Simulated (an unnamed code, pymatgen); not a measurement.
# Ca2Zn2As2O: calculated diffraction lines

Space group I4/mmm (no. 139), a = 4.2685 Å, c = 14.6793 Å.

```
site  atom    x    y       z
  4e    As    0    0  0.1276
  4c    Zn    0  1/2       0
  4e    Ca    0    0  0.3396
  2b     O  1/2  1/2       0
```

The structure is made up (other elements in a known structure type) and was relaxed with DFT (PBE) in that symmetry; it need not be stable.

Give the powder pattern for Cu Kα1 X-rays, λ = 1.54056 Å, 2θ from 5° to 90° (lines of intensity 1 or more; no thermal factor).

| 2θ (°) | d (Å) | I | hkl |
| --- | --- | --- | --- |
| 12.048 | 7.3397 | 52.4 | 002 |
| 21.664 | 4.0987 | 7.5 | 101 |
| 24.232 | 3.6698 | 1.8 | 004 |
| 27.711 | 3.2166 | 4.8 | 103 |
| 29.571 | 3.0183 | 12.2 | 110 |
| 32.036 | 2.7915 | 42.2 | 112 |
| 36.703 | 2.4466 | 17.0 | 006 |
| 37.137 | 2.4189 | 20.6 | 105 |
| 38.590 | 2.3311 | 100.0 | 114 |
| 42.313 | 2.1343 | 54.0 | 200 |
| 44.155 | 2.0494 | 8.4 | 202 |
| 48.022 | 1.8930 | 2.3 | 211 |
| 48.315 | 1.8822 | 1.1 | 107 |
| 49.355 | 1.8449 | 1.0 | 204 |
| 49.643 | 1.8349 | 9.2 | 008 |
| 51.333 | 1.7784 | 1.9 | 213 |
| 57.232 | 1.6083 | 17.0 | 206 |
| 57.542 | 1.6004 | 10.6 | 215 |
| 60.738 | 1.5236 | 5.4 | 109 |
| 61.382 | 1.5091 | 16.8 | 220 |
| 62.810 | 1.4782 | 2.7 | 222 |
| 66.139 | 1.4117 | 1.0 | 217 |
| 67.230 | 1.3914 | 14.2 | 208 |
| 69.592 | 1.3498 | 1.7 | 310 |
| 70.933 | 1.3276 | 7.8 | 312 |
| 71.395 | 1.3201 | 6.4 | 1 1 10 |
| 73.697 | 1.2844 | 7.5 | 226 |
| 73.969 | 1.2804 | 2.4 | 305 |
| 74.423 | 1.2737 | 2.7 | 1 0 11 |
| 74.894 | 1.2668 | 26.8 | 314 |
| 76.804 | 1.2400 | 5.4 | 219 |
| 82.731 | 1.1656 | 7.8 | 228 |
| 85.599 | 1.1337 | 3.9 | 1 1 12 |
| 89.103 | 1.0980 | 3.0 | 325 |
| 89.541 | 1.0937 | 3.5 | 2 1 11 |
| 89.760 | 1.0916 | 2.0 | 1 0 13 |

The strongest lines are 114 at 38.59°, 200 at 42.31° and 002 at 12.05°. These are simulated lines (pymatgen; kinematic powder X-ray diffraction, neutral independent atoms without anomalous dispersion, Lorentz-polarisation factor of an unpolarised beam without monochromator).

Intensity goes as |F|² × multiplicity × Lorentz-polarisation factor, with F = Σ f exp(−B s²) × Σ exp 2πi(hx + ky + lz) over the elements, s = sin θ/λ (f in electrons):

| hkl | s (Å⁻¹) | As: f·T × phase sum | Zn: f·T × phase sum | Ca: f·T × phase sum | O: f·T × phase sum | abs F | m | LP | I |
| --- | --- | --- | --- | --- | --- | --- | --- | --- | --- |
| 114 | 0.214 | 25.69 × (-3.99) | 23.77 × (-4.00) | 13.87 × (-2.52) | 5.38 × (2.00) | 221.7 | 8 | 15.6 | 100.0 |
| 105 | 0.207 | 25.99 × (-2.58) | 24.06 × (0.00) | 14.09 × (-1.29) | 5.51 × (-2.00) | 96.4 | 8 | 17.0 | 20.5 |
| 107 | 0.266 | 23.84 × (3.14) | 21.91 × (0.00) | 12.52 × (-2.86) | 4.58 × (-2.00) | 29.8 | 8 | 9.4 | 1.1 |

For 114, |F| is 84 % of what all atoms in phase would give; for 107 it is 12 %.

Give the powder pattern for neutrons of λ = 2.52 Å, 2θ from 10° to 150° (lines of intensity 1 or more; no thermal factor).

| 2θ (°) | d (Å) | I | hkl |
| --- | --- | --- | --- |
| 19.770 | 7.3397 | 49.3 | 002 |
| 35.807 | 4.0987 | 1.1 | 101 |
| 46.123 | 3.2166 | 9.8 | 103 |
| 49.348 | 3.0183 | 32.5 | 110 |
| 53.664 | 2.7915 | 19.8 | 112 |
| 61.996 | 2.4466 | 29.9 | 006 |
| 62.784 | 2.4189 | 46.3 | 105 |
| 65.437 | 2.3311 | 87.8 | 114 |
| 72.367 | 2.1343 | 100.0 | 200 |
| 75.878 | 2.0494 | 19.2 | 202 |
| 83.051 | 1.9006 | 2.6 | 116 |
| 86.736 | 1.8349 | 20.7 | 008 |
| 90.227 | 1.7784 | 7.8 | 213 |
| 103.152 | 1.6083 | 71.3 | 206 |
| 103.870 | 1.6004 | 56.1 | 215 |
| 106.953 | 1.5679 | 2.8 | 118 |
| 111.582 | 1.5236 | 10.9 | 109 |
| 113.213 | 1.5091 | 73.3 | 220 |
| 116.942 | 1.4782 | 15.1 | 222 |
| 118.263 | 1.4679 | 1.3 | 0 0 10 |
| 129.802 | 1.3914 | 81.8 | 208 |
| 134.510 | 1.3662 | 4.2 | 303 |
| 137.960 | 1.3498 | 33.0 | 310 |
| 143.286 | 1.3276 | 25.4 | 312 |
| 145.292 | 1.3201 | 30.2 | 1 1 10 |

The strongest lines are 200 at 72.37°, 114 at 65.44° and 208 at 129.80°. These are simulated lines (pymatgen; kinematic powder neutron diffraction, constant wavelength, bound coherent scattering lengths of natural elements, Lorentz factor 1/(sin² θ cos θ), nuclear scattering alone).

Intensity goes as |F|² × multiplicity × Lorentz factor, with F = Σ b exp(−B s²) × Σ exp 2πi(hx + ky + lz) over the elements, s = sin θ/λ (b in fm):

| hkl | s (Å⁻¹) | As: b·T × phase sum | Zn: b·T × phase sum | Ca: b·T × phase sum | O: b·T × phase sum | abs F | m | L | I |
| --- | --- | --- | --- | --- | --- | --- | --- | --- | --- |
| 200 | 0.234 | 6.58 × (4.00) | 5.68 × (4.00) | 4.70 × (4.00) | 5.80 × (2.00) | 79.4 | 4 | 3.6 | 100.0 |
| 206 | 0.311 | 6.58 × (0.40) | 5.68 × (4.00) | 4.70 × (3.89) | 5.80 × (2.00) | 55.2 | 8 | 2.6 | 71.3 |
| 116 | 0.263 | 6.58 × (0.40) | 5.68 × (-4.00) | 4.70 × (3.89) | 5.80 × (2.00) | 9.8 | 8 | 3.0 | 2.6 |

For 200, |F| is 100 % of what all atoms in phase would give; for 116 it is 12 %.

Scattering powers: As Z = 33, b = 6.58 fm, Zn Z = 30, b = 5.68 fm, Ca Z = 20, b = 4.7 fm and O Z = 8, b = 5.803 fm.

Measured cost of the runs behind these results (Ca2Zn2As2O), all on 4 threads of Arm Neoverse V1, shared host:

| program | run | level | atoms | k-mesh | cutoff | wall time |
| --- | --- | --- | --- | --- | --- | --- |
| pymatgen | X-ray powder pattern | – | – | – | – | 1.4 s |
| pymatgen | neutron powder pattern | – | – | – | – | 1.3 s |
| unnamed code | cell relaxation | PBE | 7 | 9×9×9 | 420 eV | 65 s |

[Logs are printed without paths, hosts, clocks, repeated set-up lines and the standing remarks that a program may print on its own settings, such as how far it seeks lower states.]

[A formula made up here can match a known compound.]
